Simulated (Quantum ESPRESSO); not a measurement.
# Carriers in GaP, part 2 of 6

How do electrons and holes move in GaP? Find the band edges, their curvature and the transport coefficients against doping.

Quantum ESPRESSO 7.5; DFT PBEsol, scalar-relativistic, plane waves, GBRV ultrasoft pseudopotentials.

So far, gap on the ground-state mesh (eV): step 2 (a first look on a coarse mesh) 1.51.

## 3. Relaxing the structure

Gaps and masses hang on the geometry, which is therefore relaxed at this level first.

Input file relax.in:

```
&control
   calculation = 'vc-relax'
   prefix = 'x'
   outdir = './tmp'
   pseudo_dir = './pseudo'
   tprnfor = .true.
   tstress = .true.
   forc_conv_thr = 2.0d-05
   etot_conv_thr = 1.0d-07
   nstep = 40
/
&system
   ibrav = 0
   nat = 2
   ntyp = 2
   ecutwfc = 45.0
   ecutrho = 270.0
   occupations = 'fixed'
   nbnd = 14
/
&electrons
   conv_thr = 1.0d-11
   mixing_beta = 0.7
   electron_maxstep = 100
/
&ions
/
&cell
   press_conv_thr = 0.1
/
ATOMIC_SPECIES
 P      30.9738  P.upf
 Ga     69.7230  Ga.upf
CELL_PARAMETERS angstrom
     0.000000000    2.725500000    2.725500000
     2.725500000    0.000000000    2.725500000
     2.725500000    2.725500000    0.000000000
ATOMIC_POSITIONS crystal
 P      0.000000000   0.000000000   0.000000000
 Ga     0.250000000   0.250000000   0.250000000
K_POINTS automatic
 8 8 8 0 0 0
```

Started as:

```bash
$ OMP_NUM_THREADS=1 mpirun -n 4 pw.x -nk 4 -in relax.in > relax.out
```

What it wrote:

```text
[banner, memory and clock lines left out]
Program PWSCF v.7.5

     Message from routine setup:
     using ibrav=0 with symmetry is DISCOURAGED, use correct ibrav instead

     G-vector sticks info

     bravais-lattice index     =            0
     lattice parameter (alat)  =       7.2838  a.u.
     unit-cell volume          =     273.2531 (a.u.)^3
     number of atoms/cell      =            2
     number of atomic types    =            2
     number of electrons       =        24.00
     number of Kohn-Sham states=           14
     kinetic-energy cutoff     =      45.0000  Ry
     charge density cutoff     =     270.0000  Ry
     scf convergence threshold =      1.0E-11
     mixing beta               =       0.7000
     number of iterations used =            8  plain     mixing
     energy convergence thresh.=      1.0E-07
     force convergence thresh. =      2.0E-05
     press convergence thresh. =      1.0E-01
     Exchange-correlation= SLA  PW   PSX  PSC
                           (   1   4  10   8   0   0   0)
     nstep                     =           40

     celldm(1)=   7.283834  celldm(2)=   0.000000  celldm(3)=   0.000000
     celldm(4)=   0.000000  celldm(5)=   0.000000  celldm(6)=   0.000000

     crystal axes: (cart. coord. in units of alat)
               a(1) = (   0.000000   0.707107   0.707107 )
               a(2) = (   0.707107   0.000000   0.707107 )
               a(3) = (   0.707107   0.707107   0.000000 )

     reciprocal axes: (cart. coord. in units 2 pi/alat)
               b(1) = ( -0.707107  0.707107  0.707107 )
               b(2) = (  0.707107 -0.707107  0.707107 )
               b(3) = (  0.707107  0.707107 -0.707107 )

     PseudoPot. # 1 for P  read from file:
     ./pseudo/P.upf
     Pseudo is Ultrasoft + core correction, Zval =  5.0
     Using radial grid of  903 points,  6 beta functions with:
                l(1) =   0
                l(2) =   0
                l(3) =   1
                l(4) =   1
                l(5) =   2
                l(6) =   2
     Q(r) pseudized with  8 coefficients,  rinner =    1.300   1.300   1.300
                                                       1.300   1.300

     PseudoPot. # 2 for Ga read from file:
     ./pseudo/Ga.upf
     Pseudo is Ultrasoft + core correction, Zval = 19.0
     Using radial grid of  871 points,  6 beta functions with:
                l(1) =   0
                l(2) =   0
                l(3) =   1
                l(4) =   1
                l(5) =   2
                l(6) =   2
     Q(r) pseudized with  8 coefficients,  rinner =    1.250   1.250   1.250
                                                       1.250   1.250

     atomic species   valence    mass     pseudopotential
     P                 5.00    30.97380     P ( 1.00)
     Ga               19.00    69.72300     Ga( 1.00)

     24 Sym. Ops. (no inversion) found

   Cartesian axes

     site n.     atom                  positions (alat units)
         1        P      tau(   1) = (   0.0000000   0.0000000   0.0000000  )
         2        Ga     tau(   2) = (   0.3535534   0.3535534   0.3535534  )

     number of k points=    29
                       cart. coord. in units 2pi/alat
        k(    1) = (   0.0000000   0.0000000   0.0000000), wk =   0.0039062
        k(    2) = (   0.0883883   0.0883883  -0.0883883), wk =   0.0312500
        k(    3) = (   0.1767767   0.1767767  -0.1767767), wk =   0.0312500
        k(    4) = (   0.2651650   0.2651650  -0.2651650), wk =   0.0312500
        k(    5) = (  -0.3535534  -0.3535534   0.3535534), wk =   0.0156250
        k(    6) = (   0.1767767   0.0000000   0.0000000), wk =   0.0234375
        k(    7) = (   0.2651650   0.0883883  -0.0883883), wk =   0.0937500
        k(    8) = (   0.3535534   0.1767767  -0.1767767), wk =   0.0937500
        k(    9) = (  -0.2651650  -0.4419417   0.4419417), wk =   0.0937500
        k(   10) = (  -0.1767767  -0.3535534   0.3535534), wk =   0.0937500
        k(   11) = (  -0.0883883  -0.2651650   0.2651650), wk =   0.0937500
        k(   12) = (   0.0000000  -0.1767767   0.1767767), wk =   0.0468750
        k(   13) = (   0.3535534   0.0000000   0.0000000), wk =   0.0234375
        k(   14) = (   0.4419417   0.0883883  -0.0883883), wk =   0.0937500
        k(   15) = (  -0.1767767  -0.5303301   0.5303301), wk =   0.0937500
        k(   16) = (  -0.0883883  -0.4419417   0.4419417), wk =   0.0937500
[...]
Dense  grid:    20395 G-vectors     FFT dimensions: (  40,  40,  40)

     Smooth grid:    11113 G-vectors     FFT dimensions: (  32,  32,  32)

     Initial potential from superposition of free atoms

     starting charge      22.9998, renormalised to      24.0000
     Starting wfcs are   16 randomized atomic wfcs

     per-process dynamical memory:    37.9 Mb

     Self-consistent Calculation

     iteration #  1     ecut=    45.00 Ry     beta= 0.70
     Davidson diagonalization with overlap
     ethr =  1.00E-02,  avg # of iterations =  3.1

     total energy              =    -425.74944147 Ry
     estimated scf accuracy    <       7.19220307 Ry

     iteration #  2     ecut=    45.00 Ry     beta= 0.70
     Davidson diagonalization with overlap
     ethr =  1.00E-02,  avg # of iterations =  3.1

     total energy              =    -429.77379201 Ry
     estimated scf accuracy    <       7.24689320 Ry

     iteration #  3     ecut=    45.00 Ry     beta= 0.70
     Davidson diagonalization with overlap
     ethr =  1.00E-02,  avg # of iterations =  2.3

     total energy              =    -430.54902435 Ry
     estimated scf accuracy    <       0.50509007 Ry

     iteration #  4     ecut=    45.00 Ry     beta= 0.70
     Davidson diagonalization with overlap
     ethr =  2.10E-03,  avg # of iterations =  1.3

     total energy              =    -430.50444647 Ry
     estimated scf accuracy    <       0.14208560 Ry

     iteration #  5     ecut=    45.00 Ry     beta= 0.70
     Davidson diagonalization with overlap
     ethr =  5.92E-04,  avg # of iterations =  2.0

     total energy              =    -430.52942570 Ry
     estimated scf accuracy    <       0.00318224 Ry

     iteration #  6     ecut=    45.00 Ry     beta= 0.70
     Davidson diagonalization with overlap
     ethr =  1.33E-05,  avg # of iterations =  4.9

     total energy              =    -430.53097918 Ry
     estimated scf accuracy    <       0.00012690 Ry

     iteration #  7     ecut=    45.00 Ry     beta= 0.70
     Davidson diagonalization with overlap
     ethr =  5.29E-07,  avg # of iterations =  4.1

     total energy              =    -430.53101769 Ry
     estimated scf accuracy    <       0.00008329 Ry

[...]
Using radial grid of  871 points,  6 beta functions with:
                l(1) =   0
                l(2) =   0
                l(3) =   1
                l(4) =   1
                l(5) =   2
                l(6) =   2
     Q(r) pseudized with  8 coefficients,  rinner =    1.250   1.250   1.250
                                                       1.250   1.250

     atomic species   valence    mass     pseudopotential
     P                 5.00    30.97380     P ( 1.00)
     Ga               19.00    69.72300     Ga( 1.00)

     24 Sym. Ops. (no inversion) found

   Cartesian axes

     site n.     atom                  positions (alat units)
         1        P      tau(   1) = (  -0.0000000   0.0000000  -0.0000000  )
         2        Ga     tau(   2) = (   0.3521749   0.3521749   0.3521749  )

     number of k points=    29
                       cart. coord. in units 2pi/alat
[...]
k(   22) = (   0.3549373   0.1774686  -0.0000000), wk =   0.0937500
        k(   23) = (  -0.2662029  -0.4436716   0.6211402), wk =   0.1875000
        k(   24) = (  -0.1774686  -0.3549373   0.5324059), wk =   0.0937500
        k(   25) = (  -0.1774686  -0.5324059   0.7098745), wk =   0.0937500
        k(   26) = (  -0.0887343  -0.4436716   0.6211402), wk =   0.1875000
        k(   27) = (  -0.0000000  -0.3549373   0.5324059), wk =   0.0937500
        k(   28) = (  -0.7098745   0.1774686   0.0000000), wk =   0.0468750
        k(   29) = (  -0.7098745   0.3549373   0.0000000), wk =   0.0234375

     Dense  grid:    20179 G-vectors     FFT dimensions: (  40,  40,  40)

     Smooth grid:    11017 G-vectors     FFT dimensions: (  32,  32,  32)

     Initial potential from superposition of free atoms

     starting charge      22.9998, renormalised to      24.0000
     Starting wfcs are   16 randomized atomic wfcs

     per-process dynamical memory:    42.6 Mb

     Self-consistent Calculation

[...]
c_bands:  1 eigenvalues not converged
[...]
total energy              =    -430.53102252 Ry
[...]
iteration # 12     ecut=    45.00 Ry     beta= 0.70
     Davidson diagonalization with overlap
     ethr =  7.17E-10,  avg # of iterations =  2.0

     total energy              =    -430.53102261 Ry
     estimated scf accuracy    <          7.4E-09 Ry

     iteration # 13     ecut=    45.00 Ry     beta= 0.70
     Davidson diagonalization with overlap
     ethr =  3.08E-11,  avg # of iterations =  2.4

     total energy              =    -430.53102261 Ry
     estimated scf accuracy    <          2.3E-09 Ry

     iteration # 14     ecut=    45.00 Ry     beta= 0.70
     Davidson diagonalization with overlap
     ethr =  9.63E-12,  avg # of iterations =  2.7

     total energy              =    -430.53102261 Ry
     estimated scf accuracy    <          7.8E-10 Ry

     iteration # 15     ecut=    45.00 Ry     beta= 0.70
     Davidson diagonalization with overlap
     ethr =  3.24E-12,  avg # of iterations =  1.7

     total energy              =    -430.53102261 Ry
     estimated scf accuracy    <          1.6E-10 Ry

     iteration # 16     ecut=    45.00 Ry     beta= 0.70
     Davidson diagonalization with overlap
     ethr =  6.58E-13,  avg # of iterations =  3.1

     total energy              =    -430.53102261 Ry
     estimated scf accuracy    <          3.2E-11 Ry

     iteration # 17     ecut=    45.00 Ry     beta= 0.70
     Davidson diagonalization with overlap
     ethr =  1.33E-13,  avg # of iterations =  3.0

     total energy              =    -430.53102261 Ry
     estimated scf accuracy    <          1.1E-13 Ry

     iteration # 18     ecut=    45.00 Ry     beta= 0.70
     Davidson diagonalization with overlap
     ethr =  1.00E-13,  avg # of iterations =  1.0

     total energy              =    -430.53102261 Ry
     estimated scf accuracy    <          6.8E-13 Ry

     iteration # 19     ecut=    45.00 Ry     beta= 0.70
     Davidson diagonalization with overlap
     ethr =  1.00E-13,  avg # of iterations =  1.0

     End of self-consistent calculation

          k = 0.0000 0.0000 0.0000 (  1411 PWs)   bands (ev):

[...]
k = 0.0887 0.0887-0.0887 (  1387 PWs)   bands (ev):

[...]
k = 0.1775 0.1775-0.1775 (  1375 PWs)   bands (ev):

[...]
k = 0.2662 0.2662-0.2662 (  1377 PWs)   bands (ev):

[...]
k = 0.1775 0.0000 0.0000 (  1387 PWs)   bands (ev):

[...]
k = 0.2662 0.0887-0.0887 (  1370 PWs)   bands (ev):

[...]
k = 0.3549 0.1775-0.1775 (  1382 PWs)   bands (ev):

[...]
k = 0.3549 0.0000 0.0000 (  1355 PWs)   bands (ev):

[...]
k = 0.4437 0.0887-0.0887 (  1375 PWs)   bands (ev):

[...]
k =-0.0000-0.3549 0.3549 (  1368 PWs)   bands (ev):

[...]
k = 0.5324 0.0000-0.0000 (  1363 PWs)   bands (ev):

[...]
k =-0.0887-0.6211 0.6211 (  1368 PWs)   bands (ev):

[...]
k =-0.0000-0.5324 0.5324 (  1360 PWs)   bands (ev):

[...]
k =-0.7099 0.0000 0.0000 (  1362 PWs)   bands (ev):

[...]
k = 0.3549 0.1775-0.0000 (  1371 PWs)   bands (ev):

   -86.0828 -86.0828 -86.0825  -6.8024  -6.7022  -6.6979  -6.6369  -6.6155
[...]
k =-0.2662-0.4437 0.6211 (  1379 PWs)   bands (ev):

   -86.0829 -86.0828 -86.0827  -6.8187  -6.6983  -6.6882  -6.6347  -6.6157
[...]
k =-0.1775-0.3549 0.5324 (  1382 PWs)   bands (ev):

   -86.0830 -86.0828 -86.0827  -6.8247  -6.6978  -6.6848  -6.6308  -6.6175
[...]
k =-0.1775-0.5324 0.7099 (  1377 PWs)   bands (ev):

   -86.0829 -86.0827 -86.0827  -6.8340  -6.6837  -6.6745  -6.6485  -6.6094
    -2.4484   1.8945   4.6374   5.2260  10.5169  11.1676

          k =-0.0887-0.4437 0.6211 (  1380 PWs)   bands (ev):

   -86.0829 -86.0828 -86.0827  -6.8346  -6.6882  -6.6710  -6.6428  -6.6139
    -1.8969   1.2709   3.9641   5.0350  10.9216  12.6133

          k =-0.0000-0.3549 0.5324 (  1375 PWs)   bands (ev):

   -86.0829 -86.0827 -86.0826  -6.8281  -6.6941  -6.6757  -6.6366  -6.6182
    -2.0889   1.4801   3.8066   5.4019  11.3355  13.2206

          k =-0.7099 0.1775 0.0000 (  1370 PWs)   bands (ev):

   -86.0827 -86.0827 -86.0826  -6.8459  -6.6746  -6.6665  -6.6518  -6.6076
    -1.7143   1.0284   4.5367   4.6066  10.4274  10.6451

          k =-0.7099 0.3549 0.0000 (  1384 PWs)   bands (ev):

   -86.0830 -86.0828 -86.0828  -6.8349  -6.6898  -6.6673  -6.6416  -6.6160
    -1.6632   1.1435   4.1094   4.2594  12.3886  12.6611

     highest occupied, lowest unoccupied level (ev):     7.7888    9.2826

!    total energy              =    -430.53102261 Ry
     estimated scf accuracy    <          1.7E-14 Ry

     The total energy is the sum of the following terms:
     one-electron contribution =    -395.23905674 Ry
     hartree contribution      =     205.94947800 Ry
     xc contribution           =     -53.91327819 Ry
     ewald contribution        =    -187.32816568 Ry

     convergence has been achieved in  19 iterations

     Forces acting on atoms (cartesian axes, Ry/au):

     atom    1 type  1   force =    -0.00000000    0.00000000    0.00000000
     atom    2 type  2   force =     0.00000000    0.00000000   -0.00000000

     Total force =     0.000000     Total SCF correction =     0.000000

     Computing stress (Cartesian axis) and pressure

          total   stress  (Ry/bohr**3)                   (kbar)     P=       -0.23
  -0.00000155   0.00000000  -0.00000000           -0.23        0.00       -0.00
   0.00000000  -0.00000155   0.00000000            0.00       -0.23        0.00
  -0.00000000   0.00000000  -0.00000155           -0.00        0.00       -0.23

     XML data file, charge density, pseudopotentials, collected wavefunctions
```

It took 14 s on 4 MPI ranks of Intel Xeon Platinum 8559C (Emerald Rapids), shared host; peak memory 0.08 GiB.

The steps of the relaxation:

| step | energy less that of the first step (eV) | largest force (eV/Å) | volume (Å³) |
| --- | --- | --- | --- |
| 1 | 0.0000 | 0.0000 | 40.49 |
| 2 | -0.0010 | 0.0000 | 40.28 |
| 3 | -0.0015 | 0.0000 | 40.01 |
| 4 | -0.0015 | 0.0000 | 40.02 |
| 5 | 0.0001 | 0.0000 | 40.02 |

| conventional cell, symmetrised | before | after | change |
| --- | --- | --- | --- |
| a (Å) | 5.451 | 5.430 | -0.4 % |
| b (Å) | 5.451 | 5.430 | -0.4 % |
| c (Å) | 5.451 | 5.430 | -0.4 % |
| volume (Å³/atom) | 20.25 | 20.01 | -1.2 % |

Final coordinates:

```cif
data_structure
_symmetry_space_group_name_H-M 'P 1'
_symmetry_Int_Tables_number 1
_cell_length_a 3.8394
_cell_length_b 3.8394
_cell_length_c 3.8394
_cell_angle_alpha 60.000
_cell_angle_beta 60.000
_cell_angle_gamma 60.000
_cell_volume 40.02
loop_
_atom_site_label
_atom_site_type_symbol
_atom_site_fract_x
_atom_site_fract_y
_atom_site_fract_z
_atom_site_occupancy
P1 P 0.00000 0.00000 0.00000 1
Ga2 Ga 0.25000 0.25000 0.25000 1
```

This step gave:

* free energy: -5857.6730 eV
* energy per atom: -2928.8365 eV
* volume per atom: 20.01 Å³
* pressure: -0.02300 GPa
* gap on the ground-state mesh: 1.494 eV

The cell shrank by 1.2 % in volume.

(Continued in part 3 of 6.)

[Launcher and loader lines and one remark on files are left out of these logs.]

[Logs are printed without paths, hosts, clocks, repeated set-up lines and the standing remarks that a program may print on its own settings, such as how far it seeks lower states.]

[Hosts, paths, dates, database ids (printed as entryN), source tags and the programs' standing remarks are cut or masked in the printed files.]
